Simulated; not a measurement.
# Simulated STM of Rh(111)-(2x1)-Cu, fcc site, part 3 of 3

What would an STM show on Rh(111)-(2x1)-Cu, fcc site at several biases?

Plane-wave DFT, PBE-D3(BJ), built-in PAW (the session's first sound run).

So far, work function, upper face (eV): step 2 (relaxing the slab) 4.05; step 3 (images and spectra) 4.04.

## Step 4: Another functional: hamiltonian.xc = "rpbe"

This step: plane-wave DFT, RPBE, built-in PAW; Tersoff-Hamann images, but for the change named below.

The geometry is kept and the functional is RPBE; other changes against the main runs: but for the change named below files and no dispersion term, which doesn't act on the electrons.

input.yaml reads:

```yaml
crystal:
  lattice:
    - [5.3740115369, 0.0, 0.0]
    - [1.3435028843, 2.3270152556, 0.0]
    - [0.0, 0.0, 25.905849293]
  atoms:
    - { symbol: Rh, position: [0.0, 0.0, 0.3281112271] }
    - { symbol: Rh, position: [0.5, 0.0, 0.3281112271] }
    - { symbol: Rh, position: [0.16666667, 0.33333333, 0.4127998624] }
    - { symbol: Rh, position: [0.66666667, 0.33333333, 0.4127998624] }
    - { symbol: Rh, position: [0.3342714787, 0.6657285213, 0.4966243355] }
    - { symbol: Rh, position: [0.8325294279, 0.6674705721, 0.4967940765] }
    - { symbol: Rh, position: [-0.0051647357, 0.0051647357, 0.580155158] }
    - { symbol: Rh, position: [0.5035377313, -0.0035377313, 0.5811137845] }
    - { symbol: Cu, position: [0.1590095201, 0.3409904799, 0.6573482707] }
kpoints:
  mp_grid: { grid: [12, 24, 1] }
hamiltonian:
  xc: rpbe
scf:
  occupations: { method: fermi_dirac, width: 0.05 }
  convergence: { dr2_threshold: 1.0e-09 }
  n_extra_bands: 20
efield:
  axis: 3
  dipole_correction: true
  ramp_position: 0.97
  ramp_width: 0.06
output:
  band_densities: [{ e_range: [-0.4, 0] }, { e_range: [0, 0.4] }]
  write_potential: true
  write_density: true
  volumetric_format: npy
```

Started as:

```console
$ dft run input.yaml --threads 4 --pin off --max-ram 6144MiB --backend cpu --events-out ev --progress --plain --runs-dir out
```

Numbers of over 12 decimals in the logs are rounded to 6 here.

Log:

```text
[...]
Crystal: 9 atoms, lattice volume = 323.963 Å³
Basis set: ecut = 420 eV, 6321 PW (Γ)
Bands: 98, of which v1, the nominal top of the filled ones, is band 78 counted from 1 (77 counted from 0)
Symmetry: 2 space group operations
[...]
k-points: 85 of 288 (time reversal used)
[...]
SCF iter   1: F=—  HF=-57910.220505 eV  |F-HF|=—  |Δ(HF+E_count)|=         —  Δρ=1.19e-2  dr2=5.40e0  ethr=1.77e-3  p=0.083 e·Å  D=4.64e-2 V/Å  ΔV_dip=-1.20 eV  dr2_dipole=2.07e0  V_vac-E_F(+/−)=3.79/5.00 eV  ⟨swp⟩=8.2  Hψ=38749  notcnv=0  defer=276
[...]
SCF iter  12: F=-57910.172352 eV  HF=-57910.172352 eV  |F-HF|=4.37e-11  |Δ(HF+E_count)|=   2.25e-9  Δρ=2.90e-7  dr2=3.68e-10  ethr=1.00e-12  p=0.077 e·Å  D=4.33e-2 V/Å  ΔV_dip=-1.12 eV  dr2_dipole=1.95e-11  V_vac-E_F(+/−)=3.87/4.99 eV  ⟨swp⟩=14.6  Hψ=30632  notcnv=0
SCF 1 converged in 12 iterations: F = -57910.172352 eV  dr2 = 3.68e-10
[...]
SCF converged after 12 iterations
Free energy (F): -57910.172352 eV
[...]
Internal energy: -57910.055471 eV  (E = F + TS)
E sigma→0 (E₀):  -57910.113912 eV
Entropy (-TS):   -0.116881 eV (-12.987 meV/atom)
Fermi energy:    5.499430 eV
Dipole field:    D = 0.043261 V/Å  (p = 0.077451 e·Å, saw-weighted, corrected)
Work function:   Φ+ = 3.8668 eV   Φ− = 4.9875 eV
[...]
--- Band table (eV; the first three rows and the last of 85) ---
  k-point 0: bands = [... 74 lower, 5.2156, 5.4619, 5.4789, 5.7855, 5.8522, 5.9459, 5.9578, 6.0595, ... 16 higher]
  k-point 1: bands = [... 74 lower, 5.1744, 5.3157, 5.4658, 5.6741, 5.7367, 5.8077, 5.9058, 5.9527, ... 16 higher]
  k-point 2: bands = [... 74 lower, 4.9919, 5.0684, 5.2824, 5.4666, 5.6241, 5.7635, 5.8545, 5.8767, ... 16 higher]
  k-point 84: bands = [... 74 lower, 4.8455, 5.4802, 5.6004, 5.9988, 6.0550, 6.2728, 6.2871, 8.0813, ... 16 higher]
--- Band densities, each state counted as filled ---
  window                                       electrons  max residual (eV)  cut levels
  e_range: [-0.4, 0]                            4.805556             5.1e-6           0
  e_range: [0, 0.4]                             6.069444             9.3e-5           0
```

Elapsed: 82 s, on 4 threads of Intel Xeon at 2.60GHz (Ice Lake), shared host; peak memory 2.9 GiB.

This step gave:

| Item | Value |
| --- | --- |
| energy at zero smearing | -57910.1139 eV |
| work function, upper face | 3.867 eV |
| work function, lower face | 4.987 eV |
| dipole along the normal | 0.07745 e·Å |
| decay constant at -0.4 V | 1.069 Å⁻¹ |
| decay constant at +0.4 V | 1.006 Å⁻¹ |
| step between the vacuum levels | -1.121 eV |

Tip height over the top atom over a1 and a2. Constant current at the density 4.215e-05 e/Å^3, sample bias -0.4 V.

Values in Å, 12 rows by 16 columns, each cell a mean:
```
3.59 3.64 3.66 3.66 3.64 3.60 3.54 3.46 3.36 3.27 3.21 3.21 3.26 3.35 3.44 3.52
3.59 3.64 3.66 3.66 3.64 3.60 3.54 3.46 3.36 3.27 3.21 3.21 3.26 3.35 3.44 3.52
3.60 3.64 3.66 3.66 3.64 3.60 3.54 3.46 3.36 3.27 3.21 3.21 3.26 3.35 3.44 3.52
3.60 3.64 3.66 3.66 3.64 3.60 3.53 3.46 3.35 3.27 3.21 3.21 3.26 3.35 3.44 3.53
3.60 3.64 3.66 3.66 3.64 3.60 3.53 3.45 3.35 3.26 3.21 3.21 3.26 3.35 3.44 3.53
3.60 3.64 3.66 3.66 3.64 3.60 3.54 3.45 3.35 3.26 3.21 3.21 3.26 3.35 3.44 3.53
3.60 3.64 3.67 3.67 3.65 3.60 3.54 3.46 3.35 3.26 3.20 3.20 3.26 3.34 3.44 3.53
3.60 3.64 3.67 3.67 3.65 3.60 3.54 3.46 3.35 3.26 3.20 3.20 3.25 3.34 3.44 3.52
3.60 3.64 3.67 3.67 3.65 3.61 3.54 3.46 3.36 3.26 3.21 3.20 3.25 3.34 3.43 3.52
3.59 3.64 3.66 3.67 3.65 3.61 3.54 3.46 3.36 3.27 3.21 3.20 3.25 3.34 3.43 3.52
3.59 3.64 3.66 3.66 3.65 3.61 3.54 3.46 3.36 3.27 3.21 3.21 3.26 3.34 3.43 3.52
3.59 3.64 3.66 3.66 3.64 3.60 3.54 3.46 3.36 3.27 3.21 3.21 3.26 3.34 3.43 3.52
```
Columns: a1 from 0 to 0.944; rows upwards: a2 from 0 to 0.944.

Tip height over the top atom over a1 and a2. Constant current at the density 7.638e-05 e/Å^3, sample bias +0.4 V.

Ten even steps from '_' (3.16 Å) to '@' (3.69 Å):
```
%%@@@@@@@@@@%%**++--..______::==++##
%%@@@@@@@@%%%%**++--..____..::==++##
%%@@@@@@@@%%%%**++--..____..::==++##
%%@@@@@@@@%%%%**++--..____..::==++##
%%@@@@@@@@%%##**++--..____..::==++##
%%@@@@@@@@%%##**++--..____..::==++##
%%@@@@@@@@%%##**++--..______::==++##
%%@@@@@@@@%%%%**++--..______::==++##
%%@@@@@@@@@@%%**++--..______::==++##
%%@@@@@@@@@@%%**++--..______::==++##
%%@@@@@@@@@@%%**++--..______::==++##
%%@@@@@@@@@@%%**++--..______::==++##
%%@@@@@@@@@@%%**++--..______::==++##
%%@@@@@@@@@@%%**++--..______::==++##
%%@@@@@@@@@@%%**++--..______::==++##
%%@@@@@@@@@@%%**++--..______::==++##
%%@@@@@@@@@@%%**++--..______::==++##
%%@@@@@@@@@@%%**++--..______::==++##
```
Columns: a1 from 0 to 0.944; rows upwards: a2 from 0 to 0.944.

The work function comes to 3.87 eV, -0.17 eV from the first level.

## Step 5: Another functional: hamiltonian.xc = "r2scan"

This step: plane-wave DFT, r2SCAN, built-in PAW; Tersoff-Hamann images, but for the change named below.

The geometry is kept and the functional is r2SCAN; other changes against the main runs: but for the change named below files, cutoff 420 → 500 and no dispersion term, which doesn't act on the electrons.

Changes to input.yaml since step 4:

```diff
@@ -18,3 +18,3 @@
 hamiltonian:
-  xc: rpbe
+  xc: r2scan
 scf:
```

Log:

```text
[...]
Crystal: 9 atoms, lattice volume = 323.963 Å³
Basis set: ecut = 500 eV, 8135 PW (Γ), exchange–correlation on 160×80×768 points (64 copies of the dense FFT grid, shifted against one another)
Bands: 98, of which v1, the nominal top of the filled ones, is band 78 counted from 1 (77 counted from 0)
Symmetry: 2 space group operations
[...]
k-points: 85 of 288 (time reversal used)
[...]
SCF iter   1: F=—  HF=-57949.499971 eV  |F-HF|=—  |Δ(HF+E_count)|=         —  Δρ=1.81e-2  dr2=6.88e0  dr2_τ=1.05e-1  ethr=1.77e-3  p=0.083 e·Å  D=4.64e-2 V/Å  ΔV_dip=-1.20 eV  dr2_dipole=2.53e0  V_vac-E_F(+/−)=4.07/5.27 eV  ⟨swp⟩=8.1  Hψ=37140  notcnv=0  defer=305
[...]
SCF iter  18: F=-57949.503257 eV  HF=-57949.503257 eV  |F-HF|=4.58e-10  |Δ(HF+E_count)|=  2.11e-10  Δρ=2.06e-7  dr2=4.12e-10  dr2_τ=7.49e-12  ethr=1.00e-12  p=0.080 e·Å  D=4.48e-2 V/Å  ΔV_dip=-1.16 eV  dr2_dipole=1.06e-11  V_vac-E_F(+/−)=4.00/5.16 eV  ⟨swp⟩=4.8  Hψ=20875  notcnv=0
SCF 1 converged in 18 iterations: F = -57949.503257 eV  dr2 = 4.12e-10
[...]
SCF converged after 18 iterations
an eigenvalue changed by more than its tolerance at an iteration that met the thresholds in force, so the SCF went on 2 times, its first undamped step at iteration 14: the last check found none over its tolerance
Free energy (F): -57949.503257 eV
[...]
Internal energy: -57949.393694 eV  (E = F + TS)
E sigma→0 (E₀):  -57949.448475 eV
Entropy (-TS):   -0.109564 eV (-12.174 meV/atom)
Fermi energy:    5.291800 eV
Dipole field:    D = 0.044799 V/Å  (p = 0.080205 e·Å, saw-weighted, corrected)
Work function:   Φ+ = 4.0017 eV   Φ− = 5.1623 eV
[...]
--- Band table (eV; the first three rows and the last of 85) ---
  k-point 0: bands = [... 74 lower, 5.0060, 5.2388, 5.2535, 5.6161, 5.6236, 5.7530, 5.7648, 5.8683, ... 16 higher]
  k-point 1: bands = [... 74 lower, 4.9633, 5.1034, 5.2420, 5.4905, 5.5490, 5.5830, 5.7221, 5.7600, ... 16 higher]
  k-point 2: bands = [... 74 lower, 4.7701, 4.8489, 5.0780, 5.2429, 5.4016, 5.5665, 5.6805, 5.7038, ... 16 higher]
  k-point 84: bands = [... 74 lower, 4.6164, 5.2747, 5.4096, 5.8198, 5.8798, 6.1146, 6.1287, 7.9604, ... 16 higher]
--- Band densities, each state counted as filled ---
  window                                       electrons  max residual (eV)  cut levels
  e_range: [-0.4, 0]                            4.777778             2.2e-6           0
  e_range: [0, 0.4]                             5.555556             9.4e-6           0
```

Run time: 3.3 min. Hardware: 4 threads; peak memory 4 GiB.

This step gave:

| Item | Value |
| --- | --- |
| energy at zero smearing | -57949.4485 eV |
| work function, upper face | 4.002 eV |
| work function, lower face | 5.162 eV |
| dipole along the normal | 0.08020 e·Å |
| decay constant at -0.4 V | 1.120 Å⁻¹ |
| decay constant at +0.4 V | 1.058 Å⁻¹ |
| step between the vacuum levels | -1.161 eV |

Tip height over the top atom over a1 and a2. Constant current at the density 3.209e-05 e/Å^3, sample bias -0.4 V.

Values in Å, 12 rows by 16 columns, each cell a mean:
```
3.59 3.63 3.65 3.65 3.63 3.59 3.53 3.46 3.37 3.29 3.24 3.23 3.29 3.36 3.44 3.52
3.59 3.63 3.65 3.65 3.63 3.59 3.53 3.46 3.36 3.29 3.24 3.23 3.29 3.36 3.45 3.52
3.59 3.63 3.65 3.65 3.63 3.59 3.53 3.46 3.36 3.29 3.24 3.23 3.29 3.36 3.45 3.52
3.59 3.63 3.65 3.65 3.63 3.59 3.53 3.46 3.36 3.29 3.24 3.23 3.29 3.37 3.45 3.52
3.59 3.63 3.65 3.65 3.63 3.59 3.53 3.46 3.36 3.28 3.24 3.23 3.29 3.36 3.45 3.52
3.59 3.63 3.65 3.66 3.63 3.59 3.53 3.46 3.36 3.28 3.23 3.23 3.29 3.36 3.45 3.52
3.59 3.63 3.65 3.66 3.63 3.59 3.53 3.46 3.36 3.28 3.23 3.23 3.28 3.36 3.45 3.52
3.59 3.63 3.66 3.66 3.63 3.59 3.53 3.46 3.36 3.28 3.23 3.23 3.28 3.36 3.44 3.52
3.59 3.63 3.65 3.66 3.63 3.59 3.53 3.46 3.36 3.28 3.23 3.23 3.28 3.36 3.44 3.52
3.59 3.63 3.65 3.66 3.63 3.59 3.53 3.46 3.36 3.29 3.24 3.23 3.28 3.36 3.44 3.52
3.59 3.63 3.65 3.66 3.63 3.59 3.53 3.46 3.36 3.29 3.24 3.23 3.28 3.36 3.44 3.52
3.59 3.63 3.65 3.65 3.63 3.59 3.53 3.46 3.37 3.29 3.24 3.23 3.28 3.36 3.44 3.52
```
Columns: a1 from 0 to 0.95; rows upwards: a2 from 0 to 0.95.

Tip height over the top atom over a1 and a2. Constant current at the density 5.392e-05 e/Å^3, sample bias +0.4 V.

Ten even steps from '0' (3.20 Å) to '9' (3.67 Å):
```
89999987643100012457
89999987643100012457
89999987643100012457
89999987643100012467
89999987643100012467
89999987643100012467
89999987643100012467
89999987643100012467
89999987643100012467
89999987643100012467
89999987643100012467
89999987643100012467
89999987643100012457
89999987643100012457
89999987643100012457
89999987643100012457
89999987643100012457
89999987643100012457
89999987643100012457
89999987643100012457
```
Columns: a1 from 0 to 0.95; rows upwards: a2 from 0 to 0.95.

The work function comes to 4.00 eV, -0.04 eV from the first level.

## Step 6: A changed input

This step: plane-wave DFT, PBE-D3(BJ), built-in PAW; Tersoff-Hamann images.

A run with a changed input: it repeats the earlier run that gave the images with kpoints.mp_grid.grid from [12, 24, 1] to [4, 7, 1]; its output block differs too.

Changes to input.yaml since step 5:

```diff
@@ -16,5 +16,6 @@
 kpoints:
-  mp_grid: { grid: [12, 24, 1] }
+  mp_grid: { grid: [4, 7, 1] }
 hamiltonian:
-  xc: r2scan
+  xc: pbe
+  dispersion: d3bj
 scf:
```

Log:

```text
Warning: crystal.symmetry: narrowed to the stabiliser of the k-point mesh — unitary ops 2 → 1; excluded 1 operation that carries a point of the 4×7×1 mesh (shift [0, 0, 0]) off the mesh (the run samples exactly the mesh kpoints.mp_grid names, as under crystal.symmetry.detect: false, and its converged state has the mesh's symmetry, not the crystal's; ε∞, the Born charges and the force constants of a linear response (`dielectric:` by the response, `phonons.method: dfpt`) are averaged over those of the crystal's operations that the state keeps within a tolerance, where `mesh_tensors`, `unaveraged_element` or `gamma_mean_max_change_ev_ang2` stands beside them; [rest of the remark cut]
[...]
Crystal: 9 atoms, lattice volume = 323.963 Å³
Basis set: ecut = 420 eV, 6321 PW (Γ)
Bands: 98, of which v1, the nominal top of the filled ones, is band 78 counted from 1 (77 counted from 0)
Symmetry: 1 space group operations
k-points: 15 of 28 (time reversal used)
[...]
SCF iter   1: F=—  HF=-57849.283528 eV  |F-HF|=—  |Δ(HF+E_count)|=         —  Δρ=1.09e-2  dr2=4.61e0  ethr=1.77e-3  p=0.083 e·Å  D=4.64e-2 V/Å  ΔV_dip=-1.20 eV  dr2_dipole=1.81e0  V_vac-E_F(+/−)=3.85/5.05 eV  ⟨swp⟩=8.4  Hψ=6933  notcnv=0  defer=32
[...]
SCF iter  12: F=-57849.237378 eV  HF=-57849.237378 eV  |F-HF|=1.24e-10  |Δ(HF+E_count)|=   1.10e-8  Δρ=3.04e-7  dr2=9.25e-10  ethr=1.00e-12  p=0.076 e·Å  D=4.25e-2 V/Å  ΔV_dip=-1.10 eV  dr2_dipole=1.21e-10  V_vac-E_F(+/−)=4.04/5.14 eV  ⟨swp⟩=13.4  Hψ=5755  notcnv=0
SCF 1 converged in 12 iterations: F = -57849.237378 eV  dr2 = 9.25e-10
[...]
SCF converged after 12 iterations
Free energy (F): -57849.237378 eV
[...]
Internal energy: -57849.126187 eV  (E = F + TS)
E sigma→0 (E₀):  -57849.181783 eV
Entropy (-TS):   -0.111191 eV (-12.355 meV/atom)
Fermi energy:    5.362752 eV
Dipole field:    D = 0.042507 V/Å  (p = 0.076101 e·Å, saw-weighted, corrected)
Work function:   Φ+ = 4.0354 eV   Φ− = 5.1365 eV
[...]
--- Band table (eV; the first three rows and the last of 15) ---
  k-point 0: bands = [... 74 lower, 5.0803, 5.3342, 5.3552, 5.6472, 5.7230, 5.8139, 5.8282, 5.9146, ... 16 higher]
  k-point 1: bands = [... 74 lower, 4.6610, 4.6967, 5.0335, 5.0802, 5.1255, 5.3353, 5.5096, 5.8486, ... 16 higher]
  k-point 2: bands = [... 74 lower, 4.6194, 4.7550, 4.9514, 5.0501, 5.3397, 5.4358, 5.8675, 5.9092, ... 16 higher]
  k-point 14: bands = [... 74 lower, 4.9912, 5.2376, 5.4904, 5.7215, 5.7897, 5.9754, 5.9844, 6.9038, ... 16 higher]
--- Band densities, each state counted as filled ---
  window                                       electrons  max residual (eV)  cut levels
  e_range: [-0.4, 0]                            4.928571             4.3e-6           0
  e_range: [0, 0.4]                             5.214286             2.0e-5           0
```

Run time: 15 s. Hardware: 4 threads; peak memory 1.2 GiB.

| quantity | this run | earlier run | difference |
| --- | --- | --- | --- |
| work function, upper face (eV) | 4.035 | 4.039 | -0.0033 |
| work function, lower face (eV) | 5.137 | 5.168 | -0.031 |
| dipole along the normal (e·Å) | 0.07610 | 0.07803 | -0.0019 |
| decay constant at -0.4 V (Å⁻¹) | 1.094 | 1.102 | -0.0073 |
| corrugation at -0.4 V, setpoint from 3.5 Å (Å) | 0.3860 | 0.4800 | -0.094 |
| decay constant at +0.4 V (Å⁻¹) | 1.106 | 1.040 | 0.066 |
| corrugation at +0.4 V, setpoint from 3.5 Å (Å) | 0.9550 | 0.5209 | 0.43 |

What moves beyond 0.01 in its unit (for the dipole 0.5 % and 5e-5 e·Å, for corrugations under 0.1 Å a tenth of their size): corrugation at +0.4 V, setpoint from 3.5 Å (+0.434 Å), corrugation at -0.4 V, setpoint from 3.5 Å (-0.094 Å), decay constant at +0.4 V (+0.0657 Å⁻¹), dipole along the normal (-0.00193 e·Å) and work function, lower face (-0.0312 eV).

The change shows in the results, which are not taken further.

## Step 7: Results

```
work function                                                          : 4.04 eV
filled states, sample bias -0.05 V, setpoint the mean density at 3.5 Å : corrugation 0.46 Å, highest over Cu
filled states, sample bias -0.4 V, setpoint the mean density at 3.5 Å  : corrugation 0.48 Å, highest over Cu
filled states, sample bias -1.2 V, setpoint the mean density at 3.5 Å  : corrugation 0.49 Å, highest over Cu
empty states, sample bias +0.05 V, setpoint the mean density at 3.5 Å  : corrugation 0.59 Å, highest over Cu
empty states, sample bias +0.4 V, setpoint the mean density at 3.5 Å   : corrugation 0.52 Å, highest over Cu
empty states, sample bias +1.2 V, setpoint the mean density at 3.5 Å   : corrugation 0.58 Å, highest over Cu
```

What this shows: The bright spots lie over Cu in the filled states and over Cu in the empty states, with corrugations from 0.46 to 0.59 Å. Between 3 and 5 Å the density falls as exp(−2κz) with κ from 0.99 to 1.15 Å⁻¹, so the current drops by a factor of 7.2 to 9.9 per ångström. Windows of 0.1 eV or less hold few states of the mesh, so their images are sensitive to sampling. The Tersoff-Hamann model takes an s-wave tip and leaves out forces between tip and sample. The in-plane cell was held at the value typed in, not relaxed. Spin-orbit coupling is left out, which matters for the bands of elements this heavy.

[Logs are printed without paths, hosts, clocks, repeated set-up lines and the standing remarks that a program may print on its own settings, such as how far it seeks lower states.]

[Hosts, paths, dates, database ids (printed as entryN), source tags and the programs' standing remarks are cut or masked in the printed files.]
